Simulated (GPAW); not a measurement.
# H2 in line between two Al chains: current against bias, fitted and tested on a withheld row

System: H2 in line between two Al chains, 12 Al and 2 H in the cell. Cell as run: a = 9.000, b = 9.000, c = 30.064 Å, angles 90.0, 90.0, 90.0°, 14 atoms. From the study “H2 in line between two Al chains: converging a transmission”.

Method: GPAW LCAO, PAW setups; Landauer transmission from Green's functions with principal layers (ASE), zero bias; GPAW LCAO, PAW setups; Landauer transmission from Green's functions with principal layers (ASE), zero bias (GPAW 26.7.0). Settings shared by all rows: DZP basis, LDA, grid spacing 0.2 Å, smearing width 0.1 eV, energies (-3, 3, 0.075) eV, broadening 0.0001 eV, 1×1×3 SCF mesh, 12 k-points along the leads, period 9.6 Å, temperature 500 K. The geometry was built from estimated bond lengths and not relaxed, so the numbers describe this model structure. The currents use the zero-bias T(E) throughout, which holds only while the bias is small against the distance to the nearest feature.

Current through one cell, from the zero-bias transmission. not self-consistent under bias; the bias window is split evenly.

Results; the value marked ? is withheld:

```
bias (V)  current (μA)
     0.1          11.0
     0.2          21.7
     0.5             ?
       1          82.2
     1.5         103.4
       2         132.5
```

Q: What current should the row at bias = 0.5 V hold? Fit a suitable law to the other rows.

**Law.** With a transmission fixed at zero bias and a window split evenly, the current is odd in the bias: the first term is the conductance and the next ones follow the change of the transmission across the window. In symbols, I = c1 V + c3 V³ + c5 V⁵, with current in μA.

**Fit.** Least squares on 5 rows gives c1 = 102.226, c3 = -22.56 and c5 = 3.3938.

| bias (V) | computed | fit | computed − fit |
| --- | --- | --- | --- |
| 0.1 | 11.0 | 10.20 | 0.80 |
| 0.2 | 21.7 | 20.27 | 1.43 |
| 1 | 82.2 | 83.06 | -0.86 |
| 1.5 | 103.4 | 102.97 | 0.43 |
| 2 | 132.5 | 132.57 | -0.07 |

In this fit the linear term is a conductance of 1.32 G₀ (G₀ = 77.48 μS).

**Prediction.** At bias = 0.5 V the law predicts 48.40 μA. The computed value is 51.3 μA, 2.90 above the prediction (6.0 % of it). The row lies between fitted rows, so this is an interpolation. The miss is 3.4 times the rms residual of the fit, 0.85.

Cost of the run (GPAW, transmission, LDA, LCAO, Al6H, 14 atoms, k-mesh 1×1×3, basis dzp, transverse mesh 1×1): 56 s of wall time on 2 threads of Intel Xeon 6975P-C (Granite Rapids), shared host.

[Logs are printed without paths, hosts, clocks, repeated set-up lines and the standing remarks that a program may print on its own settings, such as how far it seeks lower states.]

[Hosts, paths, dates, database ids (printed as entryN), source tags and the programs' standing remarks are cut or masked in the printed files.]
